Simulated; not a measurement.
# Starting-point dependence of the GW gap of SiO2 (Quartz)

One-shot GW is not self-consistent; how far does the start matter for SiO2 (Quartz)?

Main program and level: unnamed code; G0W0 on several functionals, plane waves, PAW.

In doubt: masses and optical values from hybrid runs of this build are listed as unsure (step 5), which bears on the screening that GW takes from such a start.

## (1) Starting point

It takes space group P3_121 (No. 152, trigonal). Conventional cell: a = 4.916 Å, b = 4.916 Å, c = 5.409 Å, α = 90.00°, β = 90.00°, γ = 120.00°. Nearest to Si lie 4 O at 1.61 Å. O has 2 Si at 1.61 Å nearest. Farther neighbours and most contacts between anions are not listed.

The cell and positions come from the Crystallography Open Database and are kept as given unless a step says otherwise.

## (2) G0W0 on LDA

Now the one-shot GW correction: screening in the RPA, then the self-energy of the levels asked for. This step takes PAW set soft_1 files.

This step: G0W0 on LDA, plane waves, PAW; PAW set soft_1.

File input.yaml:

```yaml
crystal:
  lattice:
    - [4.9158, 0.0, 0.0]
    - [-2.4579, 4.2572076799, 0.0]
    - [0.0, 0.0, 5.4091]
  atoms:
    - { symbol: Si, position: [0.5303, 0.0, 0.3333333333] }
    - { symbol: Si, position: [0.0, 0.5303, 0.6666666667] }
    - { symbol: Si, position: [0.4697, 0.4697, 0.0] }
    - { symbol: O, position: [0.1462, 0.4142, 0.881] }
    - { symbol: O, position: [0.5858, 0.732, 0.2143333333] }
    - { symbol: O, position: [0.268, 0.8538, 0.5476666667] }
    - { symbol: O, position: [0.4142, 0.1462, 0.119] }
    - { symbol: O, position: [0.732, 0.5858, 0.7856666667] }
    - { symbol: O, position: [0.8538, 0.268, 0.4523333333] }
kpoints:
  mp_grid: { grid: [6, 6, 2] }
hamiltonian:
  xc: lda
  pseudopotentials: { kind: paw, paw: { folder: soft_1 }, xc_functional: pbe }
scf:
  occupations: { method: fixed }
gw:
  n_empty_bands: 257
  ecut_chi: 100
  qp_bands: [v3, c3]
  qp_kpoints: band_edges
  screening: { model: contour_deformation }
```

Run with:

```console
> dft run input.yaml --threads 4 --pin off --max-ram 138240MiB --backend cuda --events-out ev --progress --plain --runs-dir out --devices 1 --max-vram 26GiB
```

Numbers of over 12 decimals in the logs are rounded to 6 here.

The log of the run:

```text
GPUs: using 1 of 1 available (devices: 1).
Engine: dft, x86_64-unknown-linux-gnu
Pseudopotentials: kind: paw
Pseudopotential: Si, paw, valence charge 4, recommended cutoff 420 eV (normal), soft_1/Si.paw
Pseudopotential: O, paw, valence charge 6, recommended cutoff 420 eV (normal), soft_1/O.paw
Functional definition: SPW92
  exchange = slater_x
  correlation = pw_c
device memory: the entry about to start is reckoned to put 2.3 GiB on a device that reports 73.3 GiB free (of which the cap on the GPU budget leaves the run 26.0 GiB)
GPU FFT provider: cuFFT
GPU libraries: cuBLAS 13.8.2, cuFFT 12.4.0, cuSOLVER 12.3.4
Crystal: 9 atoms, lattice volume = 113.199 Å³
Basis set: ecut = 420 eV, 2209 PW (Γ)
Bands: 33, of which v1, the nominal top of the filled ones, is band 24 counted from 1 (23 counted from 0)
Symmetry: 6 space group operations
Space group: P3121 (ITA 152), of the structure as read, at distance tolerance 4.8e-5 Å
k-points: 14 of 72 (time reversal used)
Non-local potential: Si, projectors of the file, l = 0: 2, l = 1: 2, l = 2: 1
Non-local potential: O, projectors of the file, l = 0: 2, l = 1: 2, l = 2: 1
PAW form: soft (Blöchl's): semilocal exchange-correlation on the pseudo side does not see the compensation charge
PAW frozen core: Si, regenerated for the run's functional, and the local potential with it (the file was generated under x = pbe(κ = 0.804, μ = 0.219515), c = pbe(β = 0.066725))
PAW frozen core: O, regenerated for the run's functional, and the local potential with it (the file was generated under x = pbe(κ = 0.804, μ = 0.219515), c = pbe(β = 0.066725))
PAW one-centre angular grid: Si, 110 points (default); XC on 64 Gauss nodes
PAW one-centre angular grid: O, 110 points (default); XC on 64 Gauss nodes
Initial density: superposition of atomic densities (chi_scale 0.1, normalization cell, long waves kept (reshape's long-wave potential 0.01 eV rms))
Initial wavefunctions: pseudopotential atomic-orbital guess
GPU buffer pool allocated for 51840 grid points (all kernels)
GPU transforms: local potential and band sums: pruned to the plane-wave sphere, on 36×36×40
Functional: x = slater, c = lda
SCF iter   1: F=—  HF=-5172.978262 eV  |F-HF|=—  |Δ(HF+E_count)|=         —  Δρ=1.26e-1  dr2=1.60e1  ethr=3.10e-3  ⟨swp⟩=4.9  Hψ=2024  notcnv=0  defer=83
preconditioner: auto → Resta (q_TF=auto, 2.365 Å⁻¹)  ε∞=2.8  [insulator: Δε(μ)=7.251 eV  Ē_g=18.021 eV  n_scr=22 (ndim 8)  ℏωp=24.2 eV  f_vac=0.003  ε∞_Penn≈2.8]
SCF iter   2: F=—  HF=-5168.434117 eV  |F-HF|=—  |Δ(HF+E_count)|=    4.54e0  Δρ=4.29e-2  dr2=8.60e-1  ethr=3.10e-3  ⟨swp⟩=3.3  Hψ=1133  notcnv=0  defer=79
SCF iter   3: F=—  HF=-5168.245262 eV  |F-HF|=—  |Δ(HF+E_count)|=   1.89e-1  Δρ=2.04e-2  dr2=2.66e-1  ethr=1.79e-3  ⟨swp⟩=2.0  Hψ=453  notcnv=0  defer=93
SCF iter   4: F=—  HF=-5168.184866 eV  |F-HF|=—  |Δ(HF+E_count)|=   6.04e-2  Δρ=1.41e-3  dr2=1.64e-3  ethr=5.53e-4  ⟨swp⟩=3.0  Hψ=778  notcnv=0  defer=97
SCF iter   5: F=—  HF=-5168.185933 eV  |F-HF|=—  |Δ(HF+E_count)|=   1.07e-3  Δρ=2.06e-4  dr2=9.07e-5  ethr=3.41e-6  ⟨swp⟩=2.1  Hψ=736  notcnv=0  defer=96
SCF iter   6: F=—  HF=-5168.185958 eV  |F-HF|=—  |Δ(HF+E_count)|=   2.43e-5  Δρ=5.77e-5  dr2=5.48e-6  ethr=1.89e-7  ⟨swp⟩=2.9  Hψ=819  notcnv=0  defer=96
SCF iter   7: F=-5168.185959 eV  HF=-5168.185959 eV  |F-HF|=5.22e-8  |Δ(HF+E_count)|=   1.62e-6  Δρ=8.24e-6  dr2=8.50e-8  ethr=2.08e-10  ⟨swp⟩=12.9  Hψ=2964  notcnv=0
SCF 1 converged in 7 iterations: F = -5168.185959 eV  dr2 = 8.50e-8
  greatest PAW one-centre occupation: 0.855 electrons in one spin orbital (limit 2), on the O atom at site 7 (counted from 0), in its partial waves of l = 0
device memory: the entry about to start is reckoned to put 3.3 GiB on a device that reports 73.2 GiB free (of which the cap on the GPU budget leaves the run 26.0 GiB)
NSCF: frozen V_eff on 14 k-points
the band table was solved once the SCF had ended and its energy, with any forces and stress, was formed, with the checks that follow a solve (2055 applications of the Hamiltonian). They found nothing against the state; the energy, forces and stress were not computed again (output.eigenvalues in the input reference)
device memory: the entry about to start is reckoned to put 6.4 GiB on a device that reports 73.3 GiB free (of which the cap on the GPU budget leaves the run 26.0 GiB)
NSCF: frozen V_eff on 14 k-points
G₀W₀ screening: q 1/14
[... further progress lines ...]
SCF converged after 7 iterations
Free energy (F): -5168.185959 eV
Harris-Foulkes:  -5168.185959 eV  (|F-HF|=5.22e-8)
Internal energy: -5168.185959 eV  (E = F + TS)
E sigma→0 (E₀):  -5168.185959 eV
Fermi energy:    2.164819 eV
--- Per-component energies (eV) ---
  E_band       = -221.181807
  E_kinetic    = 1161.081284
  E_local      = -2937.238753  (includes V_loc(G=0)·N_el)
  E_nonlocal   = 397.032609
  E_hartree    = 1065.947077
  E_xc         = -593.058185
  E_vxc        = -690.966295  (∫ρ·V_xc dr)
  E_paw        = -2373.814734  (= ΣΔE_a)
  E_vpaw       = -282.985961  (= ΣTr[D̂ρ^β])
  E_aug_tail   = 0.005125  (compensation charges beyond the density's cutoff)
  E_ewald      = -1888.974903
  E_core_change = 0.834521  (= ΣΔE_core)
  E_smearing   = -0.000000  (= −TS)
  E_closure    = 0.000000  (closes the sum)
  Σ components = -5168.185959   (vs F -5168.185959, Δ=0.00e0)
--- Band table (eV; the first three rows and the last of 14) ---
  k-point 0: bands = [... 20 lower, 1.1511, 1.4720, 1.8402, 1.8402, 7.9178, 11.1855, 11.1855, 11.6579, ... 5 higher]
  k-point 1: bands = [... 20 lower, 0.9393, 1.9518, 1.9518, 2.0750, 9.8606, 9.8606, 10.8679, 11.6482, ... 5 higher]
  k-point 2: bands = [... 20 lower, 1.1512, 1.3701, 1.8983, 1.9337, 8.3419, 11.1768, 11.2393, 11.6930, ... 5 higher]
  k-point 13: bands = [... 20 lower, 1.2154, 1.3907, 1.5674, 1.5674, 11.0531, 11.6552, 11.6552, 11.9944, ... 5 higher]
--- G₀W₀: contour deformation, 5 samples at zero and on the imaginary axis and 1 off it, 72 q-points, 257 empty bands' worth ---
  eigenvalues of the whole cell's RPA ε∞ on this k-mesh (on a slab, of 1 + 4πα/V) = 2.4138, 2.4138, 2.4484; static W/v taken at q = 0 is 0.408466
  bands read: the sum over 281 bands ends inside a degenerate multiplet in 1 slot, whose members it reads at an even weight; the widest, k=1: bands 281 to 282 (counted from 1) at 1/2 each
  gw.qp_kpoints: band_edges: 13 of 14 stored k-points solved, in 1 pass; an edge of the gap read off the rows below is read off those points alone
    valence top: of the k-points left out ik 13 came nearest to being solved in a further pass, in band 24 (counted from 1, as in the quasiparticle table): it holds the edge there only if its correction is more favourable than any solved in that band by at least 0.597 eV; those differ by 0.052 eV
    conduction bottom: of the k-points left out ik 13 came nearest to being solved in a further pass, in band 25 (counted from 1, as in the quasiparticle table): it holds the edge there only if its correction is more favourable than any solved in that band by at least 3.135 eV; those differ by 0.665 eV
    ik  band        ε_KS         Σx   Σc(E_QP)       V_xc       Z   E_QP_lin       E_QP  E_QP is
     0    22      1.4720   -26.2763     4.3642   -20.3875  0.8045    -0.0727    -0.0526  root
     0    23      1.8402   -26.1749     4.2874   -20.4100  0.8060     0.3445     0.3627  root
     0    24      1.8402   -26.1749     4.2874   -20.4100  0.8060     0.3445     0.3627  root
     0    25      7.9178    -7.7286    -3.4696   -12.7145  0.8658     9.4460     9.4341  root
     0    26     11.1855    -6.6245    -3.9362   -12.4724  0.8564    13.1208    13.0972  root
     0    27     11.1855    -6.6245    -3.9362   -12.4724  0.8564    13.1208    13.0972  root
     1    22      1.9518   -26.6904     4.3513   -20.8790  0.8054     0.4741     0.4918  root
     1    23      1.9518   -26.6904     4.3513   -20.8790  0.8054     0.4741     0.4918  root
     1    24      2.0750   -26.6708     4.3302   -20.8919  0.8056     0.6090     0.6262  root
     1    25      9.8606    -8.6316    -3.5504   -13.9581  0.8552    11.6554    11.6367  root
     1    26      9.8606    -8.6316    -3.5504   -13.9581  0.8552    11.6554    11.6367  root
     1    27     10.8679    -4.4738    -3.9081   -10.0622  0.8669    12.5655    12.5482  root
     2    22      1.3701   -26.1397     4.3621   -20.2394  0.8044    -0.1887    -0.1681  root
     2    23      1.8983   -26.3958     4.3184   -20.6078  0.8057     0.4107     0.4287  root
     2    24      1.9337   -26.3774     4.3050   -20.6084  0.8059     0.4520     0.4698  root
     2    25      8.3419    -8.0328    -3.4653   -13.0725  0.8630     9.9295     9.9163  root
     2    26     11.1768    -6.8931    -3.9809   -12.8188  0.8559    13.1461    13.1216  root
     2    27     11.2393    -6.7719    -4.0067   -12.7198  0.8559    13.2051    13.1805  root
     3    22      1.8330   -26.5547     4.3552   -20.7179  0.8049     0.3329     0.3513  root
     3    23      1.8634   -26.5371     4.3420   -20.7204  0.8053     0.3706     0.3887  root
     3    24      2.0365   -26.6505     4.3261   -20.8770  0.8058     0.5719     0.5891  root
     3    25     10.0551    -8.7243    -3.6329   -14.1811  0.8540    11.8990    11.8789  root
     3    26     10.0986    -8.4804    -3.5950   -13.8709  0.8548    11.9135    11.8941  root
     3    27     11.0465    -4.8883    -3.9354   -10.5588  0.8646    12.8004    12.7815  root
[...]
11    26     11.2313    -7.2898    -3.7824   -12.9038  0.8552    13.0849    13.0629  root
    11    27     11.5699    -7.5186    -4.0219   -13.5397  0.8529    13.5959    13.5690  root
    12    22      1.7266   -26.5074     4.3649   -20.6592  0.8046     0.2247     0.2434  root
    12    23      1.7266   -26.5074     4.3649   -20.6592  0.8046     0.2247     0.2434  root
    12    24      2.1648   -26.7580     4.3167   -21.0159  0.8062     0.7230     0.7394  root
    12    25     10.8409    -8.3548    -3.7915   -14.0627  0.8512    12.7814    12.7573  root
    12    26     10.8409    -8.3548    -3.7915   -14.0627  0.8512    12.7814    12.7573  root
    12    27     11.3199    -8.6635    -3.7441   -14.3807  0.8479    13.3193    13.2929  root
```

Run time: 14 s. Hardware: 1 × NVIDIA H100 80GB HBM3 (shared by 3 runs) with 4 threads of AMD EPYC 7R13 (Zen 3), shared host; peak memory 1.3 GiB.

In the SCF lines HF is the Harris–Foulkes energy and dr2 the Hartree energy of the density residual, in eV; the loop may stop once dr2 is under the threshold and the program's other checks hold. Hψ counts applications of the Hamiltonian.

Numbers from this step:

```
bands summed                                 : 281
RPA ε∞ on this mesh (eigenvalues)            : 2.414, 2.414, 2.448
plane waves in the screening matrix          : 243
q-points in the mesh                         : 72
G0W0 gap on the mesh                         : 8.695 eV
k of the valence top                         : 0.3333, 0.3333, 0
k of the conduction bottom                   : 0, 0, 0
starting gap on the mesh                     : 5.753 eV
Z at the valence top                         : 0.8062
Z at the conduction bottom                   : 0.8658
least direct G0W0 gap on the computed points : 9.071 eV
```

The gap on the mesh goes from 5.75 eV to 8.69 eV, a correction of +2.94 eV. Between the two edge states, bare exchange in place of the xc potential would open the gap by 10.73 eV, and correlation takes back 7.79 eV.

## (3) G0W0 on PBE

The same correction from a different start measures what one shot leaves open.

This step: G0W0 on PBE, plane waves, PAW; PAW set soft_1.

input.yaml, as its differences from that of step 2:

```diff
@@ -18,4 +18,4 @@
 hamiltonian:
-  xc: lda
-  pseudopotentials: { kind: paw, paw: { folder: soft_1 }, xc_functional: pbe }
+  xc: pbe
+  pseudopotentials: { kind: paw, paw: { folder: soft_1 } }
 scf:
```

The log of the run:

```text
GPUs: using 1 of 1 available (devices: 1).
[...]
GPU FFT provider: cuFFT
GPU libraries: cuBLAS 13.8.2, cuFFT 12.4.0, cuSOLVER 12.3.4
Crystal: 9 atoms, lattice volume = 113.199 Å³
Basis set: ecut = 420 eV, 2209 PW (Γ)
Bands: 33, of which v1, the nominal top of the filled ones, is band 24 counted from 1 (23 counted from 0)
Symmetry: 6 space group operations
[...]
k-points: 14 of 72 (time reversal used)
[...]
GPU buffer pool allocated for 51840 grid points (all kernels)
[...]
SCF iter   1: F=—  HF=-5327.310034 eV  |F-HF|=—  |Δ(HF+E_count)|=         —  Δρ=1.35e-1  dr2=1.84e1  ethr=3.10e-3  ⟨swp⟩=5.0  Hψ=1958  notcnv=0  defer=83
[...]
SCF iter   8: F=-5322.161663 eV  HF=-5322.161663 eV  |F-HF|=9.37e-9  |Δ(HF+E_count)|=   4.56e-7  Δρ=2.27e-6  dr2=6.07e-9  ethr=2.08e-10  ⟨swp⟩=13.8  Hψ=2492  notcnv=0
SCF 1 converged in 8 iterations: F = -5322.161663 eV  dr2 = 6.07e-9
[...]
NSCF: frozen V_eff on 14 k-points
[...]
G₀W₀ screening: q 1/14
[... further progress lines ...]
SCF converged after 8 iterations
Free energy (F): -5322.161663 eV
[...]
Internal energy: -5322.161663 eV  (E = F + TS)
E sigma→0 (E₀):  -5322.161663 eV
Fermi energy:    2.505985 eV
[...]
--- Band table (eV; the first three rows and the last of 14) ---
  k-point 0: bands = [... 20 lower, 1.5079, 1.8205, 2.1930, 2.1930, 8.5060, 11.8294, 11.8294, 12.2834, ... 5 higher]
  k-point 1: bands = [... 20 lower, 1.3086, 2.2919, 2.2919, 2.4149, 10.4573, 10.4573, 11.5754, 12.2593, ... 5 higher]
  k-point 2: bands = [... 20 lower, 1.5086, 1.7232, 2.2459, 2.2820, 8.9302, 11.8084, 11.8687, 12.3218, ... 5 higher]
  k-point 13: bands = [... 20 lower, 1.5706, 1.7439, 1.9218, 1.9218, 11.5329, 12.3161, 12.3161, 12.6111, ... 5 higher]
[...]
0    22      1.8205   -26.3961     4.3737   -20.3098  0.8084     0.0833     0.1080  root
     0    23      2.1930   -26.2970     4.3025   -20.3260  0.8099     0.5017     0.5245  root
     0    24      2.1930   -26.2970     4.3025   -20.3260  0.8099     0.5017     0.5245  root
     0    25      8.5060    -7.8233    -3.4024   -12.4045  0.8684     9.6917     9.6849  root
     0    26     11.8294    -6.6235    -3.8359   -11.9548  0.8594    13.3383    13.3248  root
     0    27     11.8294    -6.6235    -3.8359   -11.9548  0.8594    13.3383    13.3248  root
     1    22      2.2919   -26.7791     4.3564   -20.7860  0.8094     0.6337     0.6553  root
     1    23      2.2919   -26.7791     4.3564   -20.7860  0.8094     0.6337     0.6553  root
[...]
12    24      2.5060   -26.8465     4.3230   -20.9224  0.8102     0.8847     0.9049  root
    12    25     11.4447    -8.5240    -3.7205   -13.8449  0.8538    13.0608    13.0450  root
    12    26     11.4447    -8.5240    -3.7205   -13.8449  0.8538    13.0608    13.0450  root
    12    27     11.9297    -8.6359    -3.6576   -13.9239  0.8515    13.5769    13.5601  root
```

Wall time 14 s (1 × NVIDIA H100 80GB HBM3 (shared by 3 runs) with 4 threads); peak memory 1.3 GiB.

This step gave:

| Property | Result |
| --- | --- |
| bands summed | 281 |
| RPA ε∞ on this mesh (eigenvalues) | 2.352, 2.352, 2.386 |
| plane waves in the screening matrix | 243 |
| q-points in the mesh | 72 |
| G0W0 gap on the mesh | 8.780 eV |
| k of the valence top | 0.3333, 0.3333, 0 |
| k of the conduction bottom | 0, 0, 0 |
| starting gap on the mesh | 6.000 eV |
| Z at the valence top | 0.8102 |
| Z at the conduction bottom | 0.8684 |
| least direct G0W0 gap on the computed points | 9.160 eV |

Against the run with 6×6×2 mesh, 257 empty bands, screening to 100 eV, PAW set soft_1 files on LDA, the gap moves by +0.09 eV, while the start moved by +0.25 eV.

## (4) G0W0 on r2SCAN

This step: G0W0 on r2SCAN, plane waves, PAW; PAW set soft_1.

input.yaml, as its differences from that of step 3:

```diff
@@ -18,3 +18,3 @@
 hamiltonian:
-  xc: pbe
+  xc: r2scan
   pseudopotentials: { kind: paw, paw: { folder: soft_1 } }
```

The log of the run:

```text
GPUs: using 1 of 1 available (devices: 1).
[...]
GPU FFT provider: cuFFT
GPU libraries: cuBLAS 13.8.2, cuFFT 12.4.0, cuSOLVER 12.3.4
Crystal: 9 atoms, lattice volume = 113.199 Å³
Basis set: ecut = 500 eV, 2869 PW (Γ), exchange–correlation on 144×144×160 points (64 copies of the dense FFT grid, shifted against one another)
Bands: 33, of which v1, the nominal top of the filled ones, is band 24 counted from 1 (23 counted from 0)
[...]
1    23      1.8216   -26.7851     4.1204   -21.3014  0.8229     0.4455     0.4584  root
[...]
13    24      1.4472   -26.2101     4.1021   -20.6720  0.8223    -0.0037     0.0112  root
    13    25     12.0936   -10.4772    -4.0348   -16.2864  0.8583    13.8855    13.8679  root
    13    26     12.5931    -6.1677    -3.4459   -10.8801  0.8718    13.8680    13.8596  root
    13    27     12.5931    -6.1677    -3.4459   -10.8801  0.8718    13.8680    13.8596  root
[key lines of the parts left out:]
SCF converged after 7 iterations
Free energy (F): -5340.294633 eV
Fermi energy:    2.039559 eV
```

Run time: 15 s. Hardware: 1 × NVIDIA H100 80GB HBM3 (shared by 3 runs) with 4 threads; peak memory 1.6 GiB; 28 s of CPU time.

Numbers from this step:

- bands summed: 281
- RPA ε∞ on this mesh (eigenvalues): 2.222, 2.222, 2.250
- plane waves in the screening matrix: 243
- G0W0 gap on the mesh: 9.097 eV
- k of the valence top: 0.3333, 0.3333, 0
- k of the conduction bottom: 0, 0, 0
- starting gap on the mesh: 6.648 eV
- least direct G0W0 gap on the computed points: 9.478 eV

Against the run with 6×6×2 mesh, 257 empty bands, screening to 100 eV, PAW set soft_1 files on PBE, the gap moves by +0.32 eV, while the start moved by +0.65 eV.

## (5) G0W0 on HSE06

This step: G0W0 on HSE06, plane waves, PAW; PAW set soft_1.

input.yaml, as its differences from that of step 4:

```diff
@@ -18,3 +18,3 @@
 hamiltonian:
-  xc: r2scan
+  xc: hse06
   pseudopotentials: { kind: paw, paw: { folder: soft_1 } }
```

The log of the run:

```text
GPUs: using 1 of 1 available (devices: 1).
[...]
davidson cushion auto → on  (no smearing: the cushion is to keep the highest requested band from converging to the state above it; pin scf.eigensolver.cushion to override)
[...]
GPU FFT provider: cuFFT
GPU libraries: cuBLAS 13.8.2, cuFFT 12.4.0, cuSOLVER 12.3.4
Crystal: 9 atoms, lattice volume = 113.199 Å³
Basis set: ecut = 420 eV, 2209 PW (Γ)
[...]
1    22      0.9342   -26.7960     3.8510   -22.1466  0.8369     0.1323     0.1359  root
     1    23      0.9342   -26.7960     3.8510   -22.1466  0.8369     0.1323     0.1359  root
[...]
13    24      0.5474   -26.2381     3.8285   -21.5496  0.8364    -0.3169    -0.3126  root
    13    25     12.3722   -10.3824    -3.8815   -15.9168  0.8697    14.0377    14.0251  root
    13    26     12.9127    -6.1190    -3.3422   -10.5547  0.8825    14.0115    14.0063  root
    13    27     12.9127    -6.1190    -3.3422   -10.5547  0.8825    14.0115    14.0063  root
[key lines of the parts left out:]
Free energy (F): -5323.268898 eV
Fermi energy:    1.166093 eV
```

Run time: 36 s. Hardware: 1 × NVIDIA H100 80GB HBM3 (shared by 3 runs) with 4 threads; peak memory 1.9 GiB; 55 s of CPU time.

Numbers from this step:

```
bands summed                                 : 281
RPA ε∞ on this mesh (eigenvalues)            : 2.114, 2.114, 2.138
plane waves in the screening matrix          : 243
G0W0 gap on the mesh                         : 9.546 eV
k of the valence top                         : 0.3333, 0.3333, 0
k of the conduction bottom                   : 0, 0, 0
starting gap on the mesh                     : 7.834 eV
least direct G0W0 gap on the computed points : 9.927 eV
```

Against the run with 6×6×2 mesh, 257 empty bands, screening to 100 eV, PAW set soft_1 files on r2SCAN, the gap moves by +0.45 eV, while the start moved by +1.19 eV.

(Continued in part 2 of 2.)

[Paths, hosts, dates, memory and timing lines, banners, echoed tables and standing remarks are left out of the program output.]

[Logs are printed without paths, hosts, clocks, repeated set-up lines and the standing remarks that a program may print on its own settings, such as how far it seeks lower states.]

[Runs of the session that timed out or met a known fault of the program may be left out.]

[Cells called generated may have been cut or substituted from an entry of the Crystallography Open Database or the Materials Project.]

[Hosts, paths, dates, database ids (printed as entryN), source tags and the programs' standing remarks are cut or masked in the printed files.]
